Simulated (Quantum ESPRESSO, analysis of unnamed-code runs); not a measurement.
**Vibrations at C_Si in Si (Fd-3m) from displaced atoms (Quantum ESPRESSO)**

Aim: the highest vibrational modes at C_Si in Si (Fd-3m), charge 0, from forces under small displacements. Model: a cell of 64 host atoms with 1 Si taken out and 1 C put in.

Method: Quantum ESPRESSO plane-wave DFT, LDA-PW92, JTH 2.0 LDA potentials; relaxation and finite-displacement force constants of a defect supercell, in Quantum ESPRESSO 7.5.

## (1) The starting structure

The cell holds 64 atoms: 63 Si and 1 C. Its edges and angles: a = 10.803 Å, b = 10.803 Å, c = 10.803 Å, α = 90.0°, β = 90.0°, γ = 90.0°. It derives from Si. Nearest the centre at fractional (0.500, 0.500, 0.500): C57 at 0.01 Å, Si61 at 2.34 Å, Si16 at 2.35 Å, Si23 at 2.35 Å, Si38 at 2.35 Å, Si58 at 3.81 Å, Si12 at 3.82 Å, Si60 at 3.82 Å.

The host's cell was relaxed beforehand at this level; the supercell's shortest repeat is 10.8 Å, and it is sampled at the zone centre.

## (2) Relaxation

Harmonic modes want a structure without forces; the start is slightly displaced and has no symmetry.

The input, pw.in:

```
&CONTROL
  calculation = 'relax'
  prefix = 'pwscf'
  outdir = './tmp'
  pseudo_dir = './pseudo'
  tprnfor = .true.
  disk_io = 'low'
  nstep = 90
  forc_conv_thr = 0.00047
  etot_conv_thr = 0.0001
/
&SYSTEM
  ibrav = 0
  A = 10.80282079
  nat = 64
  ntyp = 2
  ecutwfc = 36
  ecutrho = 216
  nbnd = 136
  occupations = 'smearing'
  smearing = 'fd'
  degauss = 0.00073499
  nosym = .true.
/
&ELECTRONS
  conv_thr = 6d-08
  electron_maxstep = 100
  mixing_beta = 0.5
/
&IONS
  ion_dynamics = 'bfgs'
/
ATOMIC_SPECIES
Si    28.0850 Si.LDA_PW-JTH.UPF
C     12.0110 C.LDA_PW-JTH.UPF
CELL_PARAMETERS alat
   1.0000000000    0.0000000000    0.0000000000
   0.0000000000    1.0000000000    0.0000000000
   0.0000000000    0.0000000000    1.0000000000
ATOMIC_POSITIONS alat
Si     0.0000017081    0.0004148160   -0.0003806476
Si    -0.0012366101    0.2493686777    0.2486230727
Si     0.2500835110    0.0018609240    0.2493165583
Si     0.2491384543    0.2506801585    0.0004955470
Si     0.1251463704    0.1237080207    0.1249593831
Si     0.1259654467    0.3731335228    0.3743645885
Si     0.3723601023    0.1232094430    0.3724427026
Si     0.3746735698    0.3732401173    0.1253766577
Si     0.0002176530   -0.0002595585    0.4965054131
Si    -0.0007479892    0.2499326552    0.7501573325
Si     0.2478753663   -0.0006633730    0.7486413006
Si     0.2488769083    0.2514730856    0.4988787169
Si     0.1249548428    0.1262279985    0.6241896555
Si     0.1248448989    0.3751533823    0.8750885626
Si     0.3732989778    0.1251057227    0.8768867619
Si     0.3728517490    0.3761932754    0.6251657262
Si    -0.0008906985    0.5027776308    0.0010584176
Si    -0.0016652441    0.7501034677    0.2508007486
Si     0.2497378711    0.5009482388    0.2499076389
Si     0.2509264907    0.7519974263   -0.0009381748
Si     0.1252820633    0.6243566853    0.1251767155
Si     0.1233515493    0.8741956245    0.3747275767
Si     0.3762479572    0.6265901708    0.3731622469
Si     0.3738966182    0.8758982423    0.1222334729
Si    -0.0006431235    0.4998649145    0.5017453982
Si     0.0009572554    0.7495456556    0.7494882227
Si     0.2496525971    0.5021154605    0.7494056761
Si     0.2495783318    0.7504895791    0.4998323071
Si     0.1247260657    0.6234530885    0.6249840021
Si     0.1243840758    0.8766191990    0.8759068305
Si     0.3749664759    0.6259280646    0.8745280822
Si     0.3764609050    0.8749925025    0.6258100417
Si     0.4982075609    0.0004813743   -0.0023441157
Si     0.4971738924    0.2495772259    0.2487504269
Si     0.7502277916    0.0031169035    0.2488451305
Si     0.7491336379    0.2502852088    0.0006845619
Si     0.6247550555    0.1247140603    0.1259753882
Si     0.6257219054    0.3735647140    0.3748900546
Si     0.8750489967    0.1235358204    0.3753607934
Si     0.8738087049    0.3763497401    0.1252676328
Si     0.5001240044   -0.0008206584    0.4998353071
Si     0.4972260769    0.2484290110    0.7505038126
Si     0.7470444288    0.0011755381    0.7475754992
Si     0.7510507512    0.2488260052    0.5010816495
Si     0.6251818292    0.1228660644    0.6267344758
Si     0.6270018482    0.3749086281    0.8746196600
Si     0.8747780205    0.1236459754    0.8765254165
Si     0.8742461803    0.3749289208    0.6238984871
Si     0.4991306811    0.4982258451    0.0017454737
Si     0.4997860453    0.7513412075    0.2500185015
Si     0.7490358025    0.4995463889    0.2492221045
Si     0.7500110514    0.7494789321   -0.0004164492
Si     0.6230858129    0.6238796732    0.1272967023
Si     0.6240679751    0.8735363631    0.3754683864
Si     0.8769540343    0.6229810491    0.3747104619
Si     0.8741223784    0.8725547782    0.1260204650
C      0.4999674475    0.5000991989    0.4989553958
Si     0.5006314797    0.7492511715    0.7498015751
Si     0.7484611508    0.4983114094    0.7518544210
Si     0.7492958718    0.7504050058    0.4999530811
Si     0.6243874583    0.6242946828    0.6258748862
Si     0.6245808489    0.8747897165    0.8750308552
Si     0.8766336126    0.6259449073    0.8755312505
Si     0.8742174663    0.8730811002    0.6263184472
K_POINTS gamma
```

Started as:

```console
> OMP_NUM_THREADS=1 mpirun -n 4 pw.x -in pw.in > pw.out
```

The log of the run:

```text
[shortened: banners, details of potentials and solvers, and blank lines are left out]
     file Si.LDA_PW-JTH.UPF: wavefunction(s)  0S 0P renormalized
     file C.LDA_PW-JTH.UPF: wavefunction(s)  0S 2P 0P renormalized
     gamma-point specific algorithms are used
     bravais-lattice index     =            0
     lattice parameter (alat)  =      20.4144  a.u.
     unit-cell volume          =    8507.6206 (a.u.)^3
     number of atoms/cell      =           64
     number of atomic types    =            2
     number of electrons       =       256.00
     number of Kohn-Sham states=          136
     kinetic-energy cutoff     =      36.0000  Ry
     charge density cutoff     =     216.0000  Ry
     scf convergence threshold =      6.0E-08
     mixing beta               =       0.5000
     number of iterations used =            8  plain     mixing
     energy convergence thresh.=      1.0E-04
     force convergence thresh. =      4.7E-04
     Exchange-correlation= SLA PW NOGX NOGC
                           (   1   4   0   0   0   0   0)
     nstep                     =           90
     crystal axes: (cart. coord. in units of alat)
               a(1) = (   1.000000   0.000000   0.000000 )
               a(2) = (   0.000000   1.000000   0.000000 )
               a(3) = (   0.000000   0.000000   1.000000 )
     PseudoPot. # 1 for Si read from file:
     Si.LDA_PW-JTH.UPF
     Pseudo is Projector augmented-wave + core cor, Zval =  4.0
     Shape of augmentation charge: BESSEL
     PseudoPot. # 2 for C  read from file:
     C.LDA_PW-JTH.UPF
     Pseudo is Projector augmented-wave + core cor, Zval =  4.0
     Shape of augmentation charge: SINC**2
     atomic species   valence    mass     pseudopotential
     Si                4.00    28.08500     Si( 1.00)
     C                 4.00    12.01100     C ( 1.00)
     No symmetry found
     site n.     atom                  positions (alat units)
         1        Si     tau(   1) = (   0.0000017   0.0004148  -0.0003806  )
         2        Si     tau(   2) = (  -0.0012366   0.2493687   0.2486231  )
         3        Si     tau(   3) = (   0.2500835   0.0018609   0.2493166  )
         4        Si     tau(   4) = (   0.2491385   0.2506802   0.0004955  )
[...]
number of k points=     1  Fermi-Dirac smearing, width (Ry)=  0.0007
                       cart. coord. in units 2pi/alat
        k(    1) = (   0.0000000   0.0000000   0.0000000), wk =   2.0000000
     Dense  grid:   228028 G-vectors     FFT dimensions: (  96,  96,  96)
     Smooth grid:   124025 G-vectors     FFT dimensions: (  80,  80,  80)
     Check: negative core charge=   -0.000012
     starting charge     255.9682, renormalised to     256.0000
     Checking if some PAW data can be deallocated...
     Self-consistent Calculation
     iteration #  1     ecut=    36.00 Ry     beta= 0.50
     total energy              =   -2829.75184618 Ry
     estimated scf accuracy    <       2.32131519 Ry
     iteration #  2     ecut=    36.00 Ry     beta= 0.50
     total energy              =   -2829.60579907 Ry
     estimated scf accuracy    <       0.81555785 Ry
     iteration #  3     ecut=    36.00 Ry     beta= 0.50
     total energy              =   -2829.65555492 Ry
     estimated scf accuracy    <       0.83392041 Ry
[...]
estimated scf accuracy    <       0.00000062 Ry
[... 122 further cycles ...]
     iteration #  6     ecut=    36.00 Ry     beta= 0.50
     total energy              =   -2829.95084356 Ry
     estimated scf accuracy    <       0.00000002 Ry
     iteration #  7     ecut=    36.00 Ry     beta= 0.50
     total energy              =   -2829.95084357 Ry
     estimated scf accuracy    <          8.8E-10 Ry
     iteration #  8     ecut=    36.00 Ry     beta= 0.50
     End of self-consistent calculation
          k = 0.0000 0.0000 0.0000 ( 15552 PWs)   bands (ev):
    -6.6625  -5.6271  -4.7178  -4.7177  -4.7175  -4.6821  -4.6819  -4.3866
    -3.8083  -3.8080  -3.8076  -3.7098  -3.7097  -3.7095  -3.7085  -3.7085
    -3.7083  -3.6970  -3.6969  -3.4929  -3.4310  -3.4309  -3.4307  -2.2078
    -1.6957  -1.6954  -1.6949  -1.6083  -1.6081  -1.5462  -1.5052  -1.5050
[...]
the Fermi energy is     6.4651 ev
!    total energy              =   -2829.95084357 Ry
     total all-electron energy =     -2829.950844 Ry
     estimated scf accuracy    <          2.8E-10 Ry
     smearing contrib. (-TS)   =      -0.00000000 Ry
     internal energy E=F+TS    =   -2829.95084357 Ry
     The total energy is F=E-TS. E is the sum of the following terms:
     one-electron contribution =     178.24221216 Ry
     hartree contribution      =      39.46272238 Ry
     xc contribution           =    -295.94022696 Ry
     ewald contribution        =    -538.38647709 Ry
     one-center paw contrib.   =   -2213.32907406 Ry
     convergence has been achieved in   8 iterations
     Forces acting on atoms (cartesian axes, Ry/au):
     atom    1 type  1   force =     0.00014922    0.00012936    0.00001202
     atom    2 type  1   force =     0.00016170   -0.00045383   -0.00022163
     atom    3 type  1   force =    -0.00013685    0.00008133   -0.00010072
     atom    4 type  1   force =    -0.00000093   -0.00035530    0.00006729
[...]
Total force =     0.002344     Total SCF correction =     0.000031
     Energy error            =      2.2E-05 Ry
     Gradient error          =      4.7E-04 Ry/Bohr
     number of scf cycles    =  15
     number of bfgs steps    =  14
     energy             old  =   -2829.9508216115 Ry
     energy             new  =   -2829.9508435671 Ry
     CASE: energy            _new < energy            _old
     new trust radius        =       0.0013118990 bohr
     new conv_thr            =       0.0000000006 Ry
ATOMIC_POSITIONS (alat)
Si              -0.0006123647       -0.0004805643       -0.0000392857
Si              -0.0011091423        0.2502673636        0.2500355594
Si               0.2495661425       -0.0005025659        0.2498861894
Si               0.2494033300        0.2501563200       -0.0004683506
[...]
Check: negative core charge=   -0.000012
     Self-consistent Calculation
     iteration #  1     ecut=    36.00 Ry     beta= 0.50
     total energy              =   -2829.95085030 Ry
     estimated scf accuracy    <       0.00000123 Ry
     iteration #  2     ecut=    36.00 Ry     beta= 0.50
     total energy              =   -2829.95085046 Ry
     estimated scf accuracy    <       0.00000029 Ry
     iteration #  3     ecut=    36.00 Ry     beta= 0.50
     total energy              =   -2829.95085050 Ry
     estimated scf accuracy    <       0.00000006 Ry
[...]
estimated scf accuracy    <       0.00000002 Ry
     iteration #  5     ecut=    36.00 Ry     beta= 0.50
     total energy              =   -2829.95085052 Ry
     estimated scf accuracy    <          8.7E-09 Ry
     iteration #  6     ecut=    36.00 Ry     beta= 0.50
     total energy              =   -2829.95085052 Ry
     estimated scf accuracy    <          9.0E-10 Ry
     iteration #  7     ecut=    36.00 Ry     beta= 0.50
     End of self-consistent calculation
          k = 0.0000 0.0000 0.0000 ( 15552 PWs)   bands (ev):
    -6.6631  -5.6272  -4.7178  -4.7177  -4.7176  -4.6823  -4.6821  -4.3861
    -3.8082  -3.8080  -3.8077  -3.7099  -3.7098  -3.7096  -3.7085  -3.7084
    -3.7082  -3.6972  -3.6972  -3.4924  -3.4310  -3.4308  -3.4306  -2.2079
    -1.6958  -1.6955  -1.6950  -1.6083  -1.6082  -1.5459  -1.5051  -1.5049
[...]
the Fermi energy is     6.4652 ev
!    total energy              =   -2829.95085052 Ry
     total all-electron energy =     -2829.950851 Ry
     estimated scf accuracy    <          2.1E-10 Ry
     smearing contrib. (-TS)   =      -0.00000000 Ry
     internal energy E=F+TS    =   -2829.95085052 Ry
     The total energy is F=E-TS. E is the sum of the following terms:
     one-electron contribution =     178.23983821 Ry
     hartree contribution      =      39.46388922 Ry
     xc contribution           =    -295.94031577 Ry
     ewald contribution        =    -538.38519181 Ry
     one-center paw contrib.   =   -2213.32907038 Ry
     convergence has been achieved in   7 iterations
     Forces acting on atoms (cartesian axes, Ry/au):
     atom    1 type  1   force =     0.00010918    0.00006947    0.00008206
     atom    2 type  1   force =     0.00016320   -0.00043306   -0.00021121
     atom    3 type  1   force =    -0.00021145   -0.00004441   -0.00012493
     atom    4 type  1   force =     0.00000596   -0.00034615    0.00011628
[...]
Total force =     0.002043     Total SCF correction =     0.000028
     Energy error            =      7.0E-06 Ry
     Gradient error          =      4.3E-04 Ry/Bohr
     bfgs converged in  16 scf cycles and  15 bfgs steps
     (criteria: energy <  1.0E-04 Ry, force <  4.7E-04 Ry/Bohr)
     End of BFGS Geometry Optimization
     Final energy             =   -2829.9508505234 Ry
Begin final coordinates
ATOMIC_POSITIONS (alat)
Si              -0.0006123647       -0.0004805643       -0.0000392857
Si              -0.0011091423        0.2502673636        0.2500355594
Si               0.2495661425       -0.0005025659        0.2498861894
Si               0.2494033300        0.2501563200       -0.0004683506
[...]
End final coordinates
   JOB DONE.
```

It took 5.3 min on 4 MPI ranks of Arm Neoverse V2, shared host; peak memory 0.87 GiB; 21 min of CPU time.

Step by step:

| step | energy less that of the first step (eV) |
| --- | --- |
| 0 | 0.0000 |
| 1 | -0.6511 |
| 2 | -1.1878 |
| 3 | -1.7760 |
| 4 | -2.1885 |
| 5 | -2.2648 |
| 6 | -2.3391 |
| 7 | -2.3979 |
| 8 | -2.4111 |
| 9 | -2.4153 |
| 10 | -2.4187 |
| 11 | -2.4199 |
| 12 | -2.4203 |
| 13 | -2.4207 |
| 14 | -2.4210 |
| 15 | -2.4211 |

The atoms that moved most (Å):

| atom | dx | dy | dz | length |
| --- | --- | --- | --- | --- |
| Si38 | -0.209 | 0.208 | 0.197 | 0.355 |
| Si23 | 0.180 | -0.213 | 0.215 | 0.352 |
| Si16 | 0.215 | 0.184 | -0.201 | 0.347 |
| Si61 | -0.193 | -0.191 | -0.207 | 0.341 |
| Si42 | 0.029 | 0.083 | -0.073 | 0.115 |
| Si44 | -0.083 | 0.075 | -0.004 | 0.112 |
| Si34 | 0.018 | 0.067 | 0.080 | 0.106 |
| Si59 | -0.054 | 0.011 | -0.086 | 0.102 |

From the first step to the last the energy fell by 2.421 eV, and the largest move was 0.35 Å (Si38 and 1 other atom alike).

## (3) Displaced atoms

Forces at +u and −u give one row of force constants by a central difference; the threshold is tighter, since small differences of forces are read.

5 atoms, the light atom and those nearest to it (Si16, Si23, Si38, C57 and Si61) are moved by ±0.015 Å along x, y and z, one at a time: 30 runs. The first:

The input, pw.in:

```
&CONTROL
  calculation = 'scf'
  prefix = 'pwscf'
  outdir = './tmp'
  pseudo_dir = './pseudo'
  tprnfor = .true.
  disk_io = 'low'
/
&SYSTEM
  ibrav = 0
  A = 10.80282079
  nat = 64
  ntyp = 2
  ecutwfc = 36
  ecutrho = 216
  nbnd = 136
  occupations = 'smearing'
  smearing = 'fd'
  degauss = 0.00073499
  nosym = .true.
/
&ELECTRONS
  conv_thr = 1d-09
  electron_maxstep = 100
  mixing_beta = 0.5
  startingpot = 'file'
  startingwfc = 'file'
/
ATOMIC_SPECIES
Si    28.0850 Si.LDA_PW-JTH.UPF
C     12.0110 C.LDA_PW-JTH.UPF
CELL_PARAMETERS alat
   1.0000000000    0.0000000000    0.0000000000
   0.0000000000    1.0000000000    0.0000000000
   0.0000000000    0.0000000000    1.0000000000
ATOMIC_POSITIONS alat
Si    -0.0006123647   -0.0004805643   -0.0000392857
Si    -0.0011091423    0.2502673636    0.2500355594
[... 13 atom lines left out ...]
Si     0.3941232949    0.3932286997    0.6065963299
[... 6 atom lines left out ...]
Si     0.3929034685    0.6068482148    0.3930834911
[... 14 atom lines left out ...]
Si     0.6063681640    0.3927924550    0.3931663570
[... 12 atom lines left out ...]
Si     0.7433737603    0.5003059157    0.2561554782
[... 5 atom lines left out ...]
C      0.4997087760    0.4998924534    0.4998304356
[... 3 atom lines left out ...]
Si     0.6065365731    0.6066466773    0.6067258467
[... 2 atom lines left out ...]
Si     0.8717388316    0.8720878021    0.6243529575
K_POINTS gamma
```

The log of the run:

```text
[shortened: banners, details of potentials and solvers, and blank lines are left out]
[banner, memory and clock lines left out]
     file Si.LDA_PW-JTH.UPF: wavefunction(s)  0S 0P renormalized
     file C.LDA_PW-JTH.UPF: wavefunction(s)  0S 2P 0P renormalized
     gamma-point specific algorithms are used
     bravais-lattice index     =            0
     lattice parameter (alat)  =      20.4144  a.u.
     unit-cell volume          =    8507.6206 (a.u.)^3
     number of atoms/cell      =           64
     number of atomic types    =            2
     number of electrons       =       256.00
     number of Kohn-Sham states=          136
     kinetic-energy cutoff     =      36.0000  Ry
     charge density cutoff     =     216.0000  Ry
     scf convergence threshold =      1.0E-09
     mixing beta               =       0.5000
     number of iterations used =            8  plain     mixing
     Exchange-correlation= SLA PW NOGX NOGC
                           (   1   4   0   0   0   0   0)
[...]
./tmp/pwscf.save/charge-density
     Checking if some PAW data can be deallocated...
     Self-consistent Calculation
     iteration #  1     ecut=    36.00 Ry     beta= 0.50
     total energy              =   -2829.94954366 Ry
     estimated scf accuracy    <       0.00317040 Ry
     iteration #  2     ecut=    36.00 Ry     beta= 0.50
[...]
total energy              =   -2829.95074006 Ry
     estimated scf accuracy    <          3.7E-09 Ry
     iteration # 11     ecut=    36.00 Ry     beta= 0.50
[...]
k = 0.0000 0.0000 0.0000 ( 15552 PWs)   bands (ev):
    -6.6800  -5.6288  -4.7189  -4.7175  -4.7154  -4.6823  -4.6816  -4.3867
[...]
the Fermi energy is     6.4667 ev
!    total energy              =   -2829.95074006 Ry
[...]
estimated scf accuracy    <          5.4E-10 Ry
[...]
convergence has been achieved in  11 iterations
     Forces acting on atoms (cartesian axes, Ry/au):
     atom    1 type  1   force =     0.00009007    0.00011072    0.00004101
[...]
Total force =     0.009205     Total SCF correction =     0.000045
```

Wall time 20 s (4 MPI ranks); peak memory 0.68 GiB.

Force on C57 when it is itself moved (eV/Å):

| move | Fx | Fy | Fz |
| --- | --- | --- | --- |
| −x | 0.1935 | 0.0011 | 0.0017 |
| +x | -0.1997 | 0.0010 | 0.0021 |
| −y | -0.0031 | 0.1976 | 0.0020 |
| +y | -0.0031 | -0.1956 | 0.0018 |
| −z | -0.0033 | 0.0012 | 0.1984 |
| +z | -0.0028 | 0.0009 | -0.1946 |

The 30 runs took 10 min together.

## (4) The modes

The force constants among the moved atoms are symmetrised, corrected on the diagonal by the sum over all atoms, weighted by the masses and diagonalised.

Frequencies (cm⁻¹): 252, 252, 252, 334, 334, 334, 360, 360, 360, 364, 365, 390, 589, 590, 590.

The highest, neighbours within 1.3 cm⁻¹ together:

| mode (cm⁻¹) | modes | mostly on | share |
| --- | --- | --- | --- |
| 590 | 3 | C57 | 0.82 |
| 390 | 1 | 4 Si atoms | 1.00 |
| 365 | 2 | 4 Si atoms | 1.00 |
| 360 | 3 | 4 Si atoms | 1.00 |
| 334 | 3 | 4 Si atoms | 1.00 |

With one mass changed (modes that lie mostly on that atom and can be followed):

| atom | new mass (u) | mode (cm⁻¹) | with the new mass (cm⁻¹) | old over new |
| --- | --- | --- | --- | --- |
| C57 | 13.003 | 590 | 571 | 1.033 |
| C57 | 13.003 | 590 | 571 | 1.033 |
| C57 | 13.003 | 589 | 571 | 1.033 |

## (5) Results

```yaml
atoms_displaced: 5
highest_modes: 590 (3 modes), 390, 365 (2 modes), 360 (3 modes) cm⁻¹
highest_mode_lies_on: C57, share 0.82
```

**Reading.** The highest mode lies at 590 cm⁻¹, with a share of 0.82 on C57. In the relaxed cell the nearest neighbours of C57 are Si16 at 2.00 Å, Si38 at 2.00 Å and Si61 at 2.00 Å. A mass of 13.00 u on C57 moves the 590 cm⁻¹ mode to 571 cm⁻¹, a ratio of 1.033 against 1.040 for the atom alone on a fixed wall. The host's spectrum isn't part of this session; modes inside it are discrete here only because the other atoms are held. The runs told in this session's steps took 15 min of wall time together, on 4 MPI ranks. Limits: harmonic modes at zero temperature, one cell at the zone centre, and LDA-PW92's own bond lengths, which move frequencies by a few per cent; hydrogen in a bridge or a short hydrogen bond is strongly anharmonic, and modes on the outer displaced atoms depend on the cut.

[Logs are printed without paths, hosts, clocks, repeated set-up lines and the standing remarks that a program may print on its own settings, such as how far it seeks lower states.]

[Hosts, paths, dates, database ids (printed as entryN), source tags and the programs' standing remarks are cut or masked in the printed files.]
